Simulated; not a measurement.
# Gaps and forces of random alloy of the diamond Si-Ge line, x = 0.25 (64 atoms) up the ladder of functionals, part 3 of 3

Wanted: a ladder of functionals for random alloy of the diamond Si-Ge line, x = 0.25 (64 atoms) at one geometry.

Kohn-Sham DFT, PBE, PAW (set soft_2), plane waves.

The cell: 48 Si and 16 Ge. The host structure and its lattice constant were typed by rule, without a check against the phase diagram. Only the Γ point is sampled, in a cell whose shortest periodic width is 11 Å.

So far. Step 7 (Functional PBE0): Forces differ from the reference by 24 meV/Å r.m.s., 6.7 % of their size; the pressure by -2.0 GPa and the gap by +1.3 eV. It took 3 min and 23 cycles; the reference's time can't be set against it, since the two runs asked for unlike analyses. Step 8 (Functional PBEsol): Forces differ from the reference by 31 meV/Å r.m.s., 8.4 % of their size; the pressure by -2.1 GPa and the gap by -0.11 eV.

## (9) Functional B3LYP

B3LYP mixes in a fifth of exact exchange at all ranges, with LYP correlation.

This step: Kohn-Sham DFT, B3LYP, PAW (set soft_2), plane waves.

File input.yaml:

```yaml
crystal:
  lattice:
    - [11.0835, 0.0, 0.0]
    - [0.0, 11.0835, 0.0]
    - [0.0, 0.0, 11.0835]
  atoms:
    [... the 64 atom lines of step 2 ...]
kpoints:
  mp_grid: { grid: [1, 1, 1] }
hamiltonian:
  xc: b3lyp
scf:
  occupations: { method: fermi_dirac, width: 0.025 }
output:
  forces: true
  stress: true
  populations: true
  dos:
    method: { smearing: { sigma: 0.08 } }
    de: 0.1
    projected: { site_lists: { Ge: [Ge], Si: [Si] } }
  eigenvalues: true
```

On the command line:

```console
dft run input.yaml --threads 4 --pin off --max-ram 15872MiB --backend cpu --events-out ev --progress --plain --runs-dir out
```

Numbers of over 12 decimals in the logs are rounded to 6 here.

The program printed:

```text
[...]
Crystal: 64 atoms, lattice volume = 1361.541 Å³
Basis set: ecut = 420 eV, 26745 PW (Γ), exchange–correlation on 150×150×150 points (8 copies of the dense FFT grid, shifted against one another)
Bands: 272, of which v1, the nominal top of the filled ones, is band 208 counted from 1 (207 counted from 0)
Symmetry: 1 space group operations
[...]
k-points: 1
[...]
SCF iter   1: F=—  HF=-99515.735831 eV  |F-HF|=—  |Δ(HF+E_count)|=         —  Δρ=6.87e-3  dr2=1.04e0  ethr=1.77e-3  ⟨swp⟩=7.0  Hψ=1225  notcnv=0
[...]
SCF iter   4: F=—  HF=-99515.304255 eV  |F-HF|=—  |Δ(HF+E_count)|=   3.20e-3  Δρ=1.70e-4  dr2=4.40e-4  ethr=2.47e-6  ⟨swp⟩=5.0  Hψ=670  notcnv=0  defer=18
SCF iter   5: F=-99515.304309 eV  HF=-99515.304287 eV  |F-HF|=2.22e-5  |Δ(HF+E_count)|=   3.20e-5  Δρ=6.71e-5  dr2=4.79e-5  ethr=1.06e-7  ⟨swp⟩=4.0  Hψ=721  notcnv=0  defer=18
SCF 1 stopped early in 5 iterations: F = -99515.304309 eV  dr2 = 4.79e-5
[...]
Frozen-core exchange: fock
SCF iter   1: F=—  HF=-99574.948578 eV  |F-HF|=—  |Δ(HF+E_count)|=         —  Δρ=5.34e-3  dr2=1.67e-1  ethr=1.15e-7  ⟨swp⟩=20.0  Hψ=1839  notcnv=0
[...]
SCF iter   7: F=—  HF=-99574.971629 eV  |F-HF|=—  |Δ(HF+E_count)|=   3.73e-3  Δρ=1.19e-4  dr2=4.17e-4  ethr=1.61e-8  ⟨swp⟩=6.0  Hψ=946  notcnv=0
SCF iter   8: F=-99574.971541 eV  HF=-99574.971543 eV  |F-HF|=1.38e-6  |Δ(HF+E_count)|=   8.68e-5  Δρ=1.98e-5  dr2=1.11e-5  ethr=1.61e-8  ⟨swp⟩=4.0  Hψ=635  notcnv=0
SCF 2 stopped early in 8 iterations: F = -99574.971541 eV  dr2 = 1.11e-5
[...]
hybrid outer 1: dexx = +1.442e-1 eV, tail = 1.86e-4 eV
Frozen-core exchange: fock
SCF iter   1: F=—  HF=-99574.972474 eV  |F-HF|=—  |Δ(HF+E_count)|=         —  Δρ=3.02e-5  dr2=1.88e-5  ethr=2.24e-7  ⟨swp⟩=19.0  Hψ=833  notcnv=0
[...]
SCF iter   6: F=—  HF=-99574.972480 eV  |F-HF|=—  |Δ(HF+E_count)|=   3.77e-8  Δρ=5.41e-7  dr2=1.35e-8  ethr=2.68e-11  ⟨swp⟩=5.0  Hψ=605  notcnv=0  defer=18
SCF iter   7: F=-99574.972480 eV  HF=-99574.972480 eV  |F-HF|=1.40e-9  |Δ(HF+E_count)|=   4.18e-9  Δρ=1.78e-7  dr2=3.27e-9  ethr=1.71e-12  ⟨swp⟩=5.0  Hψ=696  notcnv=0  defer=18
SCF 3 converged in 7 iterations: F = -99574.972480 eV  dr2 = 3.27e-9
[...]
Free energy (F): -99574.972480 eV
Frozen-core exchange: fock
[...]
Internal energy: -99574.972480 eV  (E = F + TS)
E sigma→0 (E₀):  -99574.972480 eV
Fermi energy:    7.195761 eV
[...]
Σ components = -99574.972480   (vs F -99574.972480, Δ=1.46e-11)
--- Forces (eV/Å), atoms counted from 1 ---
  atom   1  Si    -0.71769889     0.77809663    -0.06272455
  atom   2  Si     0.30865468     0.01103216     0.20982680
  atom   3  Si    -0.27199275     0.66236824    -0.66235711
  atom   4  Si    -0.21530920    -0.44707698     0.87410388
[...]
atom  64  Si    -0.24671774    -0.39565799     0.23347423
  max |Σ_I F_I| component: 1.50e-4 eV/Å
--- Stress (GPa, compression-positive) ---
        0.888175       0.089511      -0.115189
        0.089511       0.903345       0.122927
       -0.115189       0.122927       0.906222
  P = ⅓ Tr σ = 0.8992 GPa (8.992 kbar)
--- Band table (eV) ---
[...]
--- Löwdin populations: 64 sites ---
  site symbol       q [e]
     0     Si      3.9176
     1     Si      3.9420
     2     Si      3.9391
[...]
63     Si      3.9436
  spilling = 0.005661 (of n_electrons = 416.000000)
```

The job ended after 3.1 min (4 threads of Intel Xeon Platinum 8259CL at 2.50GHz (Skylake/Cascade Lake), shared host; peak memory 3.4 GiB; 11 min of CPU time).

Forces differ from the reference by 22 meV/Å r.m.s., 5.9 % of their size; the pressure by +0.59 GPa and the gap by +1.2 eV. It took 3.1 min and 20 cycles; the reference's time can't be set against it, since the two runs asked for unlike analyses.

## (10) Another try, on a changed input

A doubtful change is made on purpose, to see how the program answers.

This step: Kohn-Sham DFT, PBE, PAW (set soft_2), localised support functions (medium).

input.yaml, the sections that differ from step 9:

```yaml
hamiltonian:
  xc: pbe
scf:
  occupations: { method: fermi_dirac, width: 0.025 }
  eigensolver: { kind: { support_functions: { accuracy: medium, spacing: 0.45 } } }
  max_iter: 100
output:
  forces: true
# crystal, kpoints: as in step 9
```

The program printed:

```text
[...]
Crystal: 64 atoms, lattice volume = 1361.541 Å³
Basis set: ecut = 420 eV, 26745 PW (Γ), exchange–correlation on 150×150×150 points (8 copies of the dense FFT grid, shifted against one another)
Bands: 250, of which v1, the nominal top of the filled ones, is band 208 counted from 1 (207 counted from 0)
Symmetry: 1 space group operations
k-points: 1
[...]
SCF iter   1: F=—  HF=-99208.286639 eV  |F-HF|=—  |Δ(HF+E_count)|=         —  Δρ=3.78e-2  dr2=1.86e1  ethr=1.00e-1
[...]
SCF iter  10: F=-99220.026709 eV  HF=-99220.026710 eV  |F-HF|=6.71e-7  |Δ(HF+E_count)|=   9.61e-4  Δρ=7.33e-6  dr2=1.03e-6  ethr=1.31e-9
SCF 1 converged in 10 iterations: F = -99220.035271 eV  dr2 = 1.03e-6
[...]
SCF converged after 10 iterations
[...]
Free energy (F): -99220.035271 eV
[...]
Internal energy: -99220.035265 eV  (E = F + TS)
E sigma→0 (E₀):  -99220.035268 eV
Entropy (-TS):   -0.000006 eV (-0.000 meV/atom)
Fermi energy:    6.957349 eV
[...]
--- Forces (eV/Å), atoms counted from 1 ---
  atom   1  Si    -0.68027075     0.75245557    -0.06333688
  atom   2  Si     0.28415925     0.03718347     0.17897674
  atom   3  Si    -0.23922495     0.63205970    -0.63467164
  atom   4  Si    -0.21455692    -0.43733182     0.81507022
  atom   5  Ge    -0.27375576     0.20750720    -0.36908108
  atom   6  Si     0.61244169     0.52809631     0.62701794
  atom   7  Si     0.24613975    -0.00802246     0.15450890
  atom   8  Si    -0.40544017    -0.52647985    -0.11008732
  atom   9  Ge    -0.41973101    -0.23307702    -0.06252473
  atom  10  Ge     0.82075929     1.24682466     0.36602074
  atom  11  Si    -0.01296067     0.14683070     0.59841653
  atom  12  Si     0.10255983     0.17070132    -0.13011242
  atom  13  Ge     0.52276258     0.01746430    -0.03332485
  atom  14  Si     0.26064346     0.49176009     0.29427180
[...]
atom  63  Si     0.19432880     0.14514864    -0.12097885
  atom  64  Si    -0.25767410    -0.37912853     0.25104029
  max |Σ_I F_I| component: 1.11e0 eV/Å
--- Band table (eV) ---
[...]
```

Wall time 43 s (4 threads); peak memory 1.7 GiB.

The program notes that the forces don't sum to zero within tolerance and the grid leaves an egg-box force.

The SCF closed, but on a changed input, so its numbers are not taken as the system's.

The fault in the input: a grid far too coarse (support_functions.accuracy = "medium" and support_functions.spacing = 0.45). The fix is to leave the spacing at the level's default.

Against the plane-wave single point:

| Quantity | Value |
| --- | --- |
| r.m.s. difference of force components | 203.5 meV/Å |
| longest difference of force vectors | 976.2 meV/Å |
| force difference over r.m.s. force | 55.96 % |
| energy difference | 153.9 meV/atom |
| gap difference | -0.0035 eV |

## (11) Cost against change

Differences are against the plane-wave reference (Kohn-Sham DFT, PBE, PAW (set soft_2), plane waves), whose r.m.s. force component is 0.364 eV/Å. Times are for 4 threads of Intel Xeon Platinum 8259CL at 2.50GHz (Skylake/Cascade Lake), shared host. The reference's time includes grids, which some other runs skip.

| run | Δ force, r.m.s. (meV/Å) | share of r.m.s. force (%) | Δ pressure (GPa) | Δ gap (eV) | cycles | time | host memory (GiB) |
| --- | --- | --- | --- | --- | --- | --- | --- |
| reference | - | - | - | - | 8 | 15 s | 1.4 |
| functional HSE06 | 22.7 | 6.23 | -1.84 | 0.607 | 20 | 2.7 min | 3.4 |
| functional r2SCAN (500 eV) | 28.7 | 7.91 | -1.84 | 0.197 | 8 | 33 s | 3.2 |
| functional LDA | 48.6 | 13.4 | -3.81 | -0.117 | 8 | 9.4 s | 1.3 |
| functional HSE06, support functions | 22.6 | 6.20 | -1.84 | 0.607 | 11 | 13 min | 9.9 |
| functional PBE0 | 24.5 | 6.73 | -2.04 | 1.29 | 23 | 3 min | 3.4 |
| functional PBEsol | 30.5 | 8.40 | -2.12 | -0.114 | 8 | 11 s | 1.5 |
| functional B3LYP | 21.5 | 5.91 | 0.593 | 1.23 | 20 | 3.1 min | 3.4 |

## (12) What the reference run shows

With the settings judged, the reference run is read for its physics.

Length of the force by element:

| element | coordination | atoms | mean length of the force (eV/Å) | spread | least | most |
| --- | --- | --- | --- | --- | --- | --- |
| Ge | all | 16 | 0.507 | 0.201 | 0.170 | 0.869 |
| Si | all | 48 | 0.614 | 0.231 | 0.170 | 1.02 |

Löwdin charges by element (they lack the spilled electrons, 0.032 e an atom on average):

| element | coordination | atoms | mean charge (e) | spread | least | most |
| --- | --- | --- | --- | --- | --- | --- |
| Ge | all | 16 | -0.0312 | 0.0195 | -0.0553 | -0.002 |
| Si | all | 48 | 0.0527 | 0.0196 | 0.024 | 0.104 |

Charge against the make-up of the first shell:

| Ge neighbours of Ge | atoms | mean charge (e) |
| --- | --- | --- |
| 0 | 7 | -0.051 |
| 1 | 4 | -0.027 |
| 2 | 5 | -0.006 |

States in the cell by windows of 1 eV, zero at the Fermi level; the larger projections on atomic orbitals stand beside the total:

| from (eV) | to (eV) | total | Si p | Ge p | Si s | Ge s |
| --- | --- | --- | --- | --- | --- | --- |
| -18 | -13 | 0.0 | 0.0 | 0.0 | 0.0 | 0.0 |
| -13 | -12 | 2.0 | 0.0 | 0.0 | 1.2 | 0.7 |
| -12 | -11 | 12.0 | 2.3 | 0.8 | 5.2 | 3.7 |
| -11 | -10 | 30.6 | 6.2 | 2.2 | 15.8 | 6.3 |
| -10 | -9 | 1.4 | 0.2 | 0.1 | 1.0 | 0.1 |
| -9 | -8 | 34.0 | 9.4 | 3.3 | 16.0 | 5.1 |
| -8 | -7 | 10.0 | 4.7 | 1.6 | 3.2 | 0.4 |
| -7 | -6 | 15.4 | 5.9 | 2.1 | 5.2 | 2.0 |
| -6 | -5 | 8.6 | 3.4 | 1.2 | 3.7 | 0.2 |
| -5 | -4 | 55.7 | 36.3 | 12.1 | 5.3 | 1.5 |
| -4 | -3 | 16.3 | 11.9 | 3.7 | 0.5 | 0.1 |
| -3 | -2 | 24.0 | 18.2 | 5.6 | 0.0 | 0.0 |
| -2 | -1 | 40.0 | 29.4 | 10.2 | 0.0 | 0.0 |
| -1 | 0 | 6.0 | 4.2 | 1.6 | 0.0 | 0.0 |
| 0 | 1 | 32.0 | 13.4 | 3.6 | 8.7 | 3.1 |
| 1 | 2 | 21.4 | 10.3 | 2.6 | 4.5 | 1.6 |
| 2 | 3 | 28.9 | 13.3 | 4.1 | 3.7 | 0.9 |

The curve was stored every 0.10 eV, coarse against its broadening of 0.08 eV, so these counts are rough.

Between -25 and -18 eV lie 160 more states.

The levels nearest the highest filled one (over half full), pooled over k-points and spins:

| level less the highest filled one (eV) | occupation |
| --- | --- |
| -1.24 | 2 |
| -1.23 | 2 |
| -1.20 | 2 |
| -0.0635 | 2 |
| -0.0605 | 2 |
| 0 | 2 |
| 0.645 | 0 |
| 0.666 | 0 |
| 0.678 | 0 |
| 0.702 | 0 |
| 0.732 | 0 |
| 0.757 | 0 |

Valence density in the ac plane at fractional y = 0.000, with atoms of Si and Ge within 0.2 Å of it. It is the smooth field of the valence electrons, not physical close to the nuclei.

Values in e/Å³, 13 rows by 16 columns, each cell a mean:
```
 0  0  0  0  0  0  0  0  0  0  0  0  0  0  0  0
 0  0  0  0  0  0  0  0  0  0  0  0  0  0  0  0
 0  0  0  4  7  0  0  0  0  0  0  0  0  0  0  0
 0  0  0  7 12  0  0  0  0  0  0  0  0  0  0  0
 0  0  0  0  0  0  0  0  0  0  0  0  0  0  0  0
 2  0  0  0  0  0  0  0  0  0  0  0  0  0  0  1
18  1  0  0  0  0  0  0  0  0  0  0  0  0  0  8
 1  0  0  0  0  0  0  0  0  0  0  0  0  0  0  0
 0  0  0  1  1  0  0  0  0  0  0  0  0  0  0  0
 0  0  0  9 17  1  0  0  0  0  0  0  0  0  0  0
 0  0  0  1  2  0  0  0  0  0  0  0  0  0  0  0
 0  0  0  0  0  0  0  0  0  0  0  0  0  0  0  0
 0  0  0  0  0  0  0  0  0  0  0  0  0  0  0  0
```
Columns run along a (11.1 Å), rows up along c (11.1 Å). Atoms in or near the plane, at fractional coordinates: Si at (0.00, 0.00), Ge at (0.25, 0.25), Ge at (0.00, 0.50), Ge at (0.25, 0.75), Si at (0.50, 0.00), Si at (0.75, 0.25), Si at (0.50, 0.50), Si at (0.75, 0.75).

Electrostatic potential energy in the ac plane at fractional y = 0.000, with atoms of Si and Ge within 0.2 Å of it. With pseudopotentials it is smooth inside the atoms' cores, unlike the true potential.

Ten even steps from '_' (-46 eV) to '@' (10 eV), each cell a mean:
```
__..**%%@@@@@@@@@@@@@@@@@@**::____==%%@@@@@@@@@@@@@@@@@@%%++__
++**%%@@@@@@@@@@@@@@@@@@@@%%##++**##@@@@@@@@@@@@@@@@@@@@@@%%**
@@@@@@@@@@@@@@@@@@@@@@@@@@@@@@@@@@@@@@@@@@@@@@@@@@@@@@@@@@@@@@
@@@@@@@@@@@@%%####%%@@@@@@@@@@@@@@@@@@@@@@@@%%%%%%@@@@@@@@@@@@
@@@@@@@@@@%%++----++%%@@@@@@@@@@@@@@@@@@@@##--::==##@@@@@@@@@@
@@@@@@@@@@**--....--##@@@@@@@@@@@@@@@@@@%%==______==%%@@@@@@@@
@@@@@@@@@@##==::::==##@@@@@@@@@@@@@@@@@@%%++..__..++%%@@@@@@@@
@@@@@@@@@@%%##****##@@@@@@@@@@@@@@@@@@@@@@%%**++**%%@@@@@@@@@@
@@@@@@@@@@@@@@@@@@@@@@@@@@@@@@@@@@@@@@@@@@@@@@@@@@@@@@@@@@@@@@
%%%%@@@@@@@@@@@@@@@@@@@@@@@@%%%%%%%%@@@@@@@@@@@@@@@@@@@@@@@@%%
==++##@@@@@@@@@@@@@@@@@@@@##==::--**%%@@@@@@@@@@@@@@@@@@%%**==
..::++%%@@@@@@@@@@@@@@@@%%**..____--##@@@@@@@@@@@@@@@@@@##==::
::--**%%@@@@@@@@@@@@@@@@@@##::____==%%@@@@@@@@@@@@@@@@@@%%++::
++**%%@@@@@@@@@@@@@@@@@@@@%%##++**%%@@@@@@@@@@@@@@@@@@@@@@##**
@@@@@@@@@@@@@@@@@@@@@@@@@@@@@@@@@@@@@@@@@@@@@@@@@@@@@@@@@@@@@@
@@@@@@@@@@@@%%%%%%%%@@@@@@@@@@@@@@@@@@@@@@@@%%%%%%@@@@@@@@@@@@
@@@@@@@@@@%%++====++%%@@@@@@@@@@@@@@@@@@@@##==--==##@@@@@@@@@@
@@@@@@@@@@**--....--**@@@@@@@@@@@@@@@@@@%%==______==%%@@@@@@@@
@@@@@@@@@@##==::::==##@@@@@@@@@@@@@@@@@@%%++..__..++%%@@@@@@@@
@@@@@@@@@@%%##****##%%@@@@@@@@@@@@@@@@@@@@%%**++**%%@@@@@@@@@@
@@@@@@@@@@@@@@@@@@@@@@@@@@@@@@@@@@@@@@@@@@@@@@@@@@@@@@@@@@@@@@
%%%%@@@@@@@@@@@@@@@@@@@@@@@@%%%%%%@@@@@@@@@@@@@@@@@@@@@@@@@@%%
::==##@@@@@@@@@@@@@@@@@@@@%%++::--**%%@@@@@@@@@@@@@@@@@@%%##--
____++%%@@@@@@@@@@@@@@@@%%**..____--##@@@@@@@@@@@@@@@@@@%%==__
```
Columns run along a (11.1 Å; values clipped at the 3rd and 97th percentile), rows up along c (11.1 Å). Atoms in or near the plane, at fractional coordinates: Si at (0.00, 0.00), Ge at (0.25, 0.25), Ge at (0.00, 0.50), Ge at (0.25, 0.75), Si at (0.50, 0.00), Si at (0.75, 0.25), Si at (0.50, 0.50), Si at (0.75, 0.75).

Mean Löwdin charges: Ge -0.03, Si +0.05 e (they miss 0.49 % of the electrons, so they add up to more than the cell's charge). Charges this small depend on the projection, at times even in sign. The charge on Ge changes by +0.022 e for each Ge neighbour that takes the place of another kind, on average. The largest share in the top eV of filled states is Si p (72 % of the projected weight), and in the lowest eV of empty states Si p (46 % of the projected weight).

## (13) Distances and neighbours

These statistics describe the geometry on which the runs were made.

Density 3.06 g/cm³, 21.27 Å³ an atom.

Pair distribution functions g(r), in bins of 0.2 Å:

| r (Å) | total | Si-Si | Si-Ge | Ge-Ge |
| --- | --- | --- | --- | --- |
| 2.30 | 2.92 | 2.60 | 3.62 | 1.50 |
| 2.50 | 2.96 | 3.19 | 2.51 | 3.60 |
| 2.70 | 0.00 | 0.00 | 0.00 | 0.00 |
| 2.90 | 0.00 | 0.00 | 0.00 | 0.00 |
| 3.10 | 0.00 | 0.00 | 0.00 | 0.00 |
| 3.30 | 0.00 | 0.00 | 0.00 | 0.00 |
| 3.50 | 0.00 | 0.00 | 0.00 | 0.00 |
| 3.70 | 0.00 | 0.00 | 0.00 | 0.00 |
| 3.90 | 6.62 | 6.62 | 6.62 | 6.64 |
| 4.10 | 0.00 | 0.00 | 0.00 | 0.00 |
| 4.30 | 0.00 | 0.00 | 0.00 | 0.00 |
| 4.50 | 2.83 | 2.86 | 2.90 | 2.23 |
| 4.70 | 1.98 | 1.86 | 2.17 | 1.78 |
| 4.90 | 0.00 | 0.00 | 0.00 | 0.00 |
| 5.10 | 0.00 | 0.00 | 0.00 | 0.00 |
| 5.30 | 0.00 | 0.00 | 0.00 | 0.00 |
| 5.50 | 1.63 | 1.52 | 1.93 | 0.82 |
| 5.70 | 0.03 | 0.04 | 0.00 | 0.00 |
| 5.90 | 0.13 | 0.17 | 0.10 | 0.00 |
| 6.10 | 2.65 | 2.67 | 2.53 | 3.25 |
| 6.30 | 0.00 | 0.00 | 0.00 | 0.00 |
| 6.50 | 0.00 | 0.00 | 0.00 | 0.00 |
| 6.70 | 3.10 | 3.02 | 3.26 | 2.96 |
| 6.90 | 1.30 | 1.35 | 1.27 | 1.09 |
| 7.10 | 1.34 | 1.29 | 1.46 | 1.24 |
| 7.30 | 1.26 | 1.28 | 1.27 | 1.05 |
| 7.50 | 0.00 | 0.00 | 0.00 | 0.00 |
| 7.70 | 0.10 | 0.11 | 0.09 | 0.00 |

Bonds by pair of elements; cutoffs follow the first minimum of g(r), held within bounds set by covalent radii, and pairs that aren't listed don't count as bonded:

| pair A-B | cutoff (Å) | bonds | mean length (Å) | spread (Å) | shortest (Å) | B about A | A about B |
| --- | --- | --- | --- | --- | --- | --- | --- |
| Si-Si | 2.83 | 71 | 2.40 | 0.029 | 2.31 | 2.96 | 2.96 |
| Si-Ge | 2.83 | 50 | 2.40 | 0.024 | 2.35 | 1.04 | 3.12 |
| Ge-Ge | 2.83 | 7 | 2.40 | 0.017 | 2.38 | 0.875 | 0.875 |

How many atoms have how many bonded neighbours:

| element | mean | 4 |
| --- | --- | --- |
| Ge | 4 | 16 |
| Si | 4 | 48 |

Rings of the network by King's shortest-path rule, up to 12 atoms, one path for each pair of neighbours; H, halogens, alkali and alkaline-earth atoms are left out, and the last column divides by all other atoms, bonded or not:

| ring size (atoms) | rings | per network atom |
| --- | --- | --- |
| 6 | 126 | 1.97 |

Counting bonds as in the table, all Ge atoms have 4 and all Si atoms have 4 bonded neighbours. All rings counted have 6 atoms.

The surroundings of Si54, picked at random, nearest first, numbered as they follow in the input and with coordinates relative to it.

| atom | x | y | z | distance (Å) | bonds | Löwdin charge (e) | Fx | Fy | Fz (eV/Å) |
| --- | --- | --- | --- | --- | --- | --- | --- | --- | --- |
| Si54 | 0.00 | 0.00 | 0.00 | 0.00 | 4 | 0.03 | 0.29 | 0.17 | 0.33 |
| Si53 | -1.37 | -1.38 | -1.37 | 2.37 | 4 | 0.04 | -0.11 | 0.12 | -0.05 |
| Si19 | 1.40 | 1.41 | -1.35 | 2.40 | 4 | 0.05 | 0.30 | -0.34 | 0.08 |
| Si63 | -1.35 | 1.40 | 1.41 | 2.40 | 4 | 0.03 | 0.19 | 0.14 | -0.12 |
| Si25 | 1.41 | -1.36 | 1.41 | 2.41 | 4 | 0.05 | -0.02 | 0.04 | -0.50 |
| Si50 | -2.74 | 0.01 | -2.74 | 3.87 | 4 | 0.05 | 0.12 | 0.13 | 0.12 |
| Si40 | -0.01 | -2.74 | -2.74 | 3.88 | 4 | 0.04 | 0.76 | -0.15 | 0.19 |
| Si36 | -2.75 | -2.75 | 0.00 | 3.88 | 4 | 0.04 | 0.15 | -0.48 | 0.09 |
| Si52 | -2.70 | 2.79 | 0.02 | 3.89 | 4 | 0.03 | -0.55 | -0.18 | 0.03 |
| Si58 | -2.73 | 0.06 | 2.79 | 3.90 | 4 | 0.03 | -0.27 | -0.54 | 0.07 |

The column of bonds counts only the pairs Si-Si within 2.83 Å, Si-Ge within 2.83 Å, Ge-Ge within 2.83 Å; other neighbours, such as metal atoms beside each other in a compound, aren't counted, and periodic images can show an atom twice.

## (14) Summary of results

- free energy per atom: -1550.4670 eV/atom
- density: 3.061 g/cm³
- pressure: 0.3067 GPa
- r.m.s. force component: 0.3636 eV/Å
- gap (highest filled to lowest empty level): 0.6453 eV
- wall time of the 9 DFT runs: 24 min

In words: In order of size, the gap is 0.529 eV (LDA), 0.531 eV (PBEsol), 0.645 eV (PBE), 0.842 eV (r2SCAN), 1.25 eV (HSE06), 1.88 eV (B3LYP) and 1.93 eV (PBE0). Among the changes of functional, dispersion, potentials or spin set against this reference that can be judged, functional LDA moves the forces most, by 49 meV/Å r.m.s. (13 %). Left aside here: functional HSE06, support functions (23 meV/Å). The gap changes by +0.61 eV with HSE06.

Filled and empty levels are parted by 0.645 eV at Γ alone; the mesh holds the band edges only if they fold onto it, so the gap at this level can be narrower or closed, while semilocal functionals tend to narrow gaps against experiment. Counting bonds as in the table, all Ge atoms have 4 and all Si atoms have 4 bonded neighbours.

What to keep in mind: The geometry was built by rule, was displaced at random and isn't relaxed at this level: its force components are 0.36 eV/Å r.m.s.

[Logs are printed without paths, hosts, clocks, repeated set-up lines and the standing remarks that a program may print on its own settings, such as how far it seeks lower states.]

[Hosts, paths, dates, database ids (printed as entryN), source tags and the programs' standing remarks are cut or masked in the printed files.]
